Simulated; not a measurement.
# Slab bands of Sr(100), 13 layers

Wanted: the bands of Sr(100), 13 layers, and its levels against the vacuum.

Calculated with an electronic-structure code; plane-wave DFT, PBE, built-in PAW, in the first sound run; inputs show where later runs differ.

Most raw output is cut from this account.

## 1. Starting point

The cell holds 13 atoms: 13 Sr. Cell: a = 4.299 Å, b = 4.299 Å, c = 54.480 Å, α = 90.0°, β = 90.0°, γ = 90.0°. Vacuum lies along c.

## 2. Relaxing the slab

The structure is relaxed first, because levels and dipoles at a surface follow the positions of the outer atoms.

Contents of input.yaml:

```yaml
crystal:
  lattice:
    - [4.2992092296, 0.0, 0.0]
    - [0.0, 4.2992092296, 0.0]
    - [0.0, 0.0, 54.48]
  atoms:
    - { symbol: Sr, position: [0.0, 0.0, 0.1651982379] }
    - { symbol: Sr, position: [0.5, 0.5, 0.2209985316] }
    - { symbol: Sr, position: [0.0, 0.0, 0.2767988253] }
    - { symbol: Sr, position: [0.5, 0.5, 0.3325991189] }
    - { symbol: Sr, position: [0.0, 0.0, 0.3883994126] }
    - { symbol: Sr, position: [0.5, 0.5, 0.4441997063] }
    - { symbol: Sr, position: [0.0, 0.0, 0.5] }
    - { symbol: Sr, position: [0.5, 0.5, 0.5558002937] }
    - { symbol: Sr, position: [0.0, 0.0, 0.6116005874] }
    - { symbol: Sr, position: [0.5, 0.5, 0.6674008811] }
    - { symbol: Sr, position: [0.0, 0.0, 0.7232011747] }
    - { symbol: Sr, position: [0.5, 0.5, 0.7790014684] }
    - { symbol: Sr, position: [0.0, 0.0, 0.8348017621] }
kpoints:
  mp_grid: { grid: [10, 10, 1] }
hamiltonian:
  xc: pbe
scf:
  occupations: { method: fermi_dirac, width: 0.1 }
  convergence: { dr2_threshold: 1.0e-08 }
efield:
  axis: 3
  dipole_correction: true
  ramp_position: 0.97
  ramp_width: 0.06
relax:
  f_tol: 0.01
  max_steps: 60
  constraints: [{ sites: [3, 4, 5, 6, 7, 8, 9] }]
output:
  write_potential: true
  write_density: true
  volumetric_format: npy
```

Command:

```console
dft run input.yaml --threads 8 --pin off --max-ram 12288MiB --backend cpu --events-out ev --progress --plain --runs-dir out
```

It took 3.8 min on 8 threads of Arm Neoverse N1, shared host; peak memory 3.7 GiB.

Step by step:

| step | energy less that of the first step (eV) | largest force component (eV/Å) |
| --- | --- | --- |
| 1 | 0.0000 | 0.0811 |
| 2 | -0.0061 | 0.0536 |
| 3 | -0.0111 | 0.0036 |

Forces are held to the 8 operations that the run works with; a distortion that breaks them can't arise in this run.

The atoms that moved most (Å):

| atom | dx | dy | dz | length |
| --- | --- | --- | --- | --- |
| Sr13 | 0.000 | 0.000 | -0.204 | 0.204 |
| Sr1 | 0.000 | 0.000 | 0.204 | 0.204 |
| Sr12 | 0.000 | 0.000 | -0.095 | 0.095 |
| Sr2 | 0.000 | 0.000 | 0.095 | 0.095 |
| Sr11 | 0.000 | 0.000 | -0.040 | 0.040 |
| Sr3 | 0.000 | 0.000 | 0.040 | 0.040 |

This step gave:

```
energy at zero smearing   : -46074.0816 eV
work function, upper face : 2.538 eV
```

The relaxation took 3 steps and lowered the energy by 0.011 eV; the largest force on the free atoms ends at 0.0036 eV/Å.

The work function of the upper face is 2.54 eV.

## 3. Bands and layer weights

Projections on the atoms tell how each level spreads over the atomic layers. In a slab this thin or layered, weight on the outer layers doesn't make a level a surface state.

Contents of input.yaml:

```yaml
crystal:
  lattice:
    - [4.2992092296, 0.0, 0.0]
    - [0.0, 4.2992092296, 0.0]
    - [0.0, 0.0, 54.48]
  atoms:
    - { symbol: Sr, position: [0.0, 0.0, 0.1689420469] }
    - { symbol: Sr, position: [0.5, 0.5, 0.2227388596] }
    - { symbol: Sr, position: [0.0, 0.0, 0.2775275799] }
    - { symbol: Sr, position: [0.5, 0.5, 0.3325991189] }
    - { symbol: Sr, position: [0.0, 0.0, 0.3883994126] }
    - { symbol: Sr, position: [0.5, 0.5, 0.4441997063] }
    - { symbol: Sr, position: [0.0, 0.0, 0.5] }
    - { symbol: Sr, position: [0.5, 0.5, 0.5558002937] }
    - { symbol: Sr, position: [0.0, 0.0, 0.6116005874] }
    - { symbol: Sr, position: [0.5, 0.5, 0.6674008811] }
    - { symbol: Sr, position: [0.0, 0.0, 0.7224724113] }
    - { symbol: Sr, position: [0.5, 0.5, 0.7772611014] }
    - { symbol: Sr, position: [0.0, 0.0, 0.8310579071] }
kpoints:
  mp_grid: { grid: [10, 10, 1] }
  band_path:
    path: [[0, 0, 0], [0.5, 0, 0], [0.5, 0.5, 0], [0, 0, 0]]
    npoints: 24
hamiltonian:
  xc: pbe
scf:
  occupations: { method: fermi_dirac, width: 0.05 }
  convergence: { dr2_threshold: 1.0e-09 }
efield:
  axis: 3
  dipole_correction: true
  ramp_position: 0.97
  ramp_width: 0.06
output:
  fatbands: true
  dos: { projected: true, e_range: [-8, 5] }
  write_potential: true
  write_density: true
  volumetric_format: npy
  elf: true
```

Run time: 6 min. Hardware: 8 threads; peak memory 5.7 GiB; 45 min of CPU time.

This step gave:

```yaml
energy_at_zero_smearing: -46074.0687 eV
work_function_upper_face: 2.504 eV
```

The density of states has structure finer than the step of the table below, so its rows give means over 0.25 eV, whole bins alone (the curve runs from -8 to 0.31 eV). Peaks (eV: height): -0.340: 16.1, 0.020: 36.1.

Density of states against energy, zero at the Fermi level; means over each step:

| energy (eV) | density of states (states/eV a cell) |
| --- | --- |
| -3.75 | 0 |
| -3.50 | 0.770 |
| -3.25 | 1.95 |
| -3.00 | 2.79 |
| -2.75 | 3.53 |
| -2.50 | 4.22 |
| -2.25 | 5.07 |
| -2.00 | 5.91 |
| -1.75 | 6.84 |
| -1.50 | 8.42 |
| -1.25 | 10.0 |
| -1.00 | 11.2 |
| -0.75 | 12.7 |
| -0.50 | 12.9 |
| -0.25 | 11.7 |
| 0.00 | 17.7 |

Projected DOS per atom over height of the atomic layer and energy from the Fermi level. Layers: Sr Sr Sr Sr Sr Sr Sr Sr Sr Sr Sr Sr Sr from below.

Ten even steps from '0' (0.000 states/eV) to '9' (0.777 states/eV), each cell a mean:
```
1111111111111
5555555555555
9988988898899
9889999999889
8888888888888
6566666666656
5454545454545
3434343434343
2323323233232
0121111111210
0000000000000
0000000000000
0000000000000
0000000000000
0000000000000
0000000000000
0000000000000
0000000000000
0000000000000
0000000000000
0000000000000
0000000000000
```
Columns: height of the atomic layer (Å) from 9.20 to 45.3; rows upwards: energy from the Fermi level (eV) from -7.96 to 0.245.

Shares of the projected weight; 13 atomic layers. Electronic bands along the path, in eV, zero at the Fermi level:

| point | band 62 | band 63 | band 64 | band 65 | band 66 | band 67 | band 68 | band 69 |
| --- | --- | --- | --- | --- | --- | --- | --- | --- |
| Γ | -1.38 | -1.07 | -0.82 | -0.67 | 0.36 | 0.38 | 0.45 | 0.46 |
| halfway | -0.91 | -0.59 | -0.32 | -0.14 | 0.19 | 0.19 | 0.24 | 0.33 |
| X | -1.14 | -1.13 | -1.05 | -1.04 | 0.04 | 0.07 | 0.08 | 0.15 |
| halfway | -0.58 | -0.51 | -0.44 | -0.41 | 0.01 | 0.06 | 0.06 | 0.17 |
| M | -0.12 | 0.00 | 0.02 | 0.07 | 0.37 | 0.37 | 0.38 | 0.38 |
| halfway | -0.45 | -0.19 | -0.01 | 0.06 | 0.52 | 0.54 | 0.59 | 0.59 |
| Γ | -1.38 | -1.07 | -0.82 | -0.67 | 0.36 | 0.38 | 0.45 | 0.46 |

Of the projections kept (top two layers, bottom two layers, interior), the largest for each band there; the rest of the weight can lie on other orbitals:

| point | band 62 | band 63 | band 64 | band 65 | band 66 | band 67 | band 68 | band 69 |
| --- | --- | --- | --- | --- | --- | --- | --- | --- |
| Γ | interior 0.56 | interior 0.62 | interior 0.76 | interior 0.92 | interior 1.00 | interior 1.00 | interior 1.00 | top two layers 0.38 |
| X | interior 0.90 | interior 0.92 | top two layers 0.41 | top two layers 0.40 | interior 0.68 | interior 0.46 | interior 0.48 | interior 0.58 |
| M | interior 0.54 | interior 0.98 | interior 0.48 | top two layers 0.34 | top two layers 0.50 | top two layers 0.50 | interior 0.54 | interior 0.54 |
| Γ | interior 0.56 | interior 0.62 | interior 0.76 | interior 0.92 | interior 1.00 | interior 1.00 | interior 1.00 | top two layers 0.38 |

Surface states, by row:

| point | level (eV from the Fermi level) | share on the top two layers | share on the bottom two layers |
| --- | --- | --- | --- |
| M | 0.0656 | 0.339 | 0.339 |
| X | -1.046 | 0.4136 | 0.4136 |
| X | -1.044 | 0.3968 | 0.3968 |
| X | 0.173 | 0.3784 | 0.3784 |

Valence density in the ca plane at fractional y = 0.000, with atoms of Sr within 0.2 Å of it. It is the smooth field of the valence electrons, not physical close to the nuclei.

Values in e/Å³, 6 rows by 16 columns, each cell a mean:
```
0.3 0.0 0.0 0.0 0.9 2.1 0.3 0.0 0.0 0.1 1.0 2.0 0.2 0.0 0.0 0.0
0.1 0.0 0.0 0.0 0.1 0.3 0.1 0.0 0.0 0.0 0.1 0.3 0.0 0.0 0.0 0.0
0.0 0.0 0.0 0.0 0.0 0.0 0.0 0.0 0.0 0.0 0.0 0.0 0.0 0.0 0.0 0.0
0.0 0.0 0.0 0.0 0.0 0.1 0.0 0.0 0.0 0.0 0.1 0.1 0.0 0.0 0.0 0.0
0.1 0.0 0.0 0.0 0.2 0.7 0.1 0.0 0.0 0.0 0.3 0.7 0.1 0.0 0.0 0.0
0.4 0.0 0.0 0.1 1.1 2.2 0.4 0.0 0.0 0.1 1.3 2.2 0.3 0.0 0.0 0.0
```
Columns run along c (16.0 Å, from fractional 0.63 to 0.92 of the cell), rows up along a (4.3 Å). Atoms in or near the plane, at fractional coordinates: Sr at (0.72, 0.00), Sr at (0.83, 0.00).

Electrostatic potential energy in the ca plane at fractional y = 0.000, with atoms of Sr within 0.2 Å of it. With pseudopotentials it is smooth inside the atoms' cores, unlike the true potential.

Ten even steps from '0' (-77 eV) to '9' (6 eV), each cell a mean:
```
78999999999850003899999999987100178999999999
89999999999975347899999999998633689999999999
99999999999998888999999999999888899999999999
99999999999999999999999999999999999999999999
99999999999999999999999999999999999999999999
99999999999999999999999999999999999999999999
99999999999999999999999999999999999999999999
99999999999999889999999999999988999999999999
89999999999987678999999999998766789999999999
79999999999872015899999999997400378999999999
68999999999850002799999999986000068999999999
```
Columns run along c (16.0 Å, from fractional 0.63 to 0.92 of the cell; values clipped at the 3rd and 97th percentile), rows up along a (4.3 Å). Atoms in or near the plane, at fractional coordinates: Sr at (0.72, 0.00), Sr at (0.83, 0.00).

ELF in the ca plane at fractional y = 0.000, with atoms of Sr within 0.2 Å of it. It is the smooth field of the valence electrons, not physical close to the nuclei.

Ten even steps from '0' (0.00) to '9' (0.85), each cell a mean:
```
82146777631498469611577775128955993001110000
51146777641179998312567775215999961011110000
11256666652014652013566666311366410012110000
12455555554210000135554555531111001232110000
34554434455432222455443345554322334443100000
45554333455543334455433345555444455543100000
23555444555311111245544445543111123332110000
01356555553101221024555566420122100122110000
20256666641148986113566775302799730012110000
72146777631389899512577775117988982001110000
93136777631597149711577774128822994001110000
```
Columns run along c (16.0 Å, from fractional 0.63 to 0.92 of the cell), rows up along a (4.3 Å). Atoms in or near the plane, at fractional coordinates: Sr at (0.72, 0.00), Sr at (0.83, 0.00).

The work function of the upper face is 2.50 eV.

## 4. With spin-orbit coupling

This step: plane-wave DFT, PBE, fully relativistic PAW with spin-orbit coupling.

Heavy atoms split their bands by spin-orbit coupling, so the bands are run again with fully relativistic files.

input.yaml, the sections that differ from step 3:

```yaml
hamiltonian:
  xc: pbe
  pseudopotentials: { kind: paw_fr }
magnetization:
  noncollinear: true
  spin_orbit: true
scf:
  occupations: { method: fermi_dirac, width: 0.05 }
  convergence: { dr2_threshold: 1.0e-08 }
output:
  fatbands: true
  write_potential: true
  write_density: true
  volumetric_format: npy
kpoints:
  mp_grid: { grid: [10, 10, 1] }
  band_path:
    path: [[0, 0, 0], [0.5, 0, 0], [0.5, 0.5, 0], [0, 0, 0]]
    npoints: 14
# crystal, efield: as in step 3
```

Wall time 37 min (8 threads); peak memory 13 GiB; 4.6 h of CPU time.

This step gave:

| Property | Result |
| --- | --- |
| energy at zero smearing | -46082.0163 eV |
| work function, upper face | 2.505 eV |

Shares of the projected weight; 13 atomic layers. Electronic bands along the path, in eV, zero at the Fermi level:

| point | band 125 | band 126 | band 127 | band 128 | band 129 | band 130 | band 131 | band 132 |
| --- | --- | --- | --- | --- | --- | --- | --- | --- |
| Γ | -1.07 | -1.07 | -0.82 | -0.82 | -0.67 | -0.67 | 0.36 | 0.36 |
| halfway | -0.59 | -0.59 | -0.32 | -0.32 | -0.14 | -0.14 | 0.18 | 0.18 |
| X | -1.13 | -1.13 | -1.04 | -1.04 | -1.04 | -1.04 | 0.04 | 0.04 |
| halfway | -0.51 | -0.51 | -0.44 | -0.44 | -0.41 | -0.41 | 0.01 | 0.01 |
| M | 0.00 | 0.00 | 0.02 | 0.02 | 0.07 | 0.07 | 0.37 | 0.37 |
| halfway | -0.19 | -0.19 | -0.01 | -0.01 | 0.06 | 0.06 | 0.52 | 0.52 |
| Γ | -1.07 | -1.07 | -0.82 | -0.82 | -0.67 | -0.67 | 0.36 | 0.36 |

Of the projections kept (top two layers, bottom two layers, interior), the largest for each band there; the rest of the weight can lie on other orbitals:

| point | band 125 | band 126 | band 127 | band 128 | band 129 | band 130 | band 131 | band 132 |
| --- | --- | --- | --- | --- | --- | --- | --- | --- |
| Γ | interior 0.62 | interior 0.62 | interior 0.76 | interior 0.76 | interior 0.92 | interior 0.92 | interior 1.00 | interior 1.00 |
| X | interior 0.92 | interior 0.92 | top two layers 0.41 | top two layers 0.41 | top two layers 0.40 | top two layers 0.40 | interior 0.68 | interior 0.68 |
| M | interior 0.98 | interior 0.98 | interior 0.48 | interior 0.48 | top two layers 0.34 | top two layers 0.34 | top two layers 0.43 | top two layers 0.43 |
| Γ | interior 0.62 | interior 0.62 | interior 0.76 | interior 0.76 | interior 0.92 | interior 0.92 | interior 1.00 | interior 1.00 |

Surface states, by row:

| point | level (eV from the Fermi level) | share on the top two layers | share on the bottom two layers |
| --- | --- | --- | --- |
| M | 0.0656 | 0.3394 | 0.3394 |
| M | 0.0656 | 0.3394 | 0.3394 |
| X | -1.044 | 0.4136 | 0.4133 |
| X | -1.044 | 0.4136 | 0.4133 |
| X | -1.042 | 0.3963 | 0.3966 |
| X | -1.042 | 0.3963 | 0.3966 |
| X | 0.1728 | 0.3748 | 0.3748 |
| X | 0.1728 | 0.3748 | 0.3748 |

The work function of the upper face is 2.51 eV.

## 5. Close to the zone centre

A Rashba splitting shows at small k, so a short path out of the zone centre is sampled finely.

input.yaml, as its differences from that of step 4:

```diff
@@ -40,4 +40,2 @@
   mp_grid: { grid: [10, 10, 1] }
-  band_path:
-    path: [[0, 0, 0], [0.5, 0, 0], [0.5, 0.5, 0], [0, 0, 0]]
-    npoints: 14
+  band_path: { path: [[0, 0, 0], [0.2053, 0, 0]], npoints: 30 }
```

Wall time 31 min (8 threads); peak memory 13 GiB; 3.8 h of CPU time.

Shares of the projected weight; 13 atomic layers. Electronic bands along the path, in eV, zero at the Fermi level:

| point | band 127 | band 128 | band 129 | band 130 | band 131 | band 132 | band 133 | band 134 |
| --- | --- | --- | --- | --- | --- | --- | --- | --- |
| Γ | -0.82 | -0.82 | -0.67 | -0.67 | 0.36 | 0.36 | 0.38 | 0.38 |
| halfway | -0.73 | -0.73 | -0.57 | -0.57 | 0.37 | 0.37 | 0.39 | 0.39 |
| end | -0.47 | -0.47 | -0.30 | -0.30 | 0.30 | 0.30 | 0.31 | 0.31 |

Of the projections kept (top two layers, bottom two layers, interior), the largest for each band there; the rest of the weight can lie on other orbitals:

| point | band 127 | band 128 | band 129 | band 130 | band 131 | band 132 | band 133 | band 134 |
| --- | --- | --- | --- | --- | --- | --- | --- | --- |
| Γ | interior 0.76 | interior 0.76 | interior 0.92 | interior 0.92 | interior 1.00 | interior 1.00 | interior 1.00 | interior 1.00 |
| end | interior 0.74 | interior 0.74 | interior 0.92 | interior 0.92 | interior 0.76 | interior 0.76 | interior 0.77 | interior 0.77 |

The levels on this short path go into the next step.

(Continued in part 2 of 2.)

[Logs are printed without paths, hosts, clocks, repeated set-up lines and the standing remarks that a program may print on its own settings, such as how far it seeks lower states.]

[Hosts, paths, dates, database ids (printed as entryN), source tags and the programs' standing remarks are cut or masked in the printed files.]

[Maps of the electrostatic potential energy from the program leave out the sawtooth potential of an applied field or a dipole correction, so their vacuum need not be flat; planar profiles and work functions include it.]
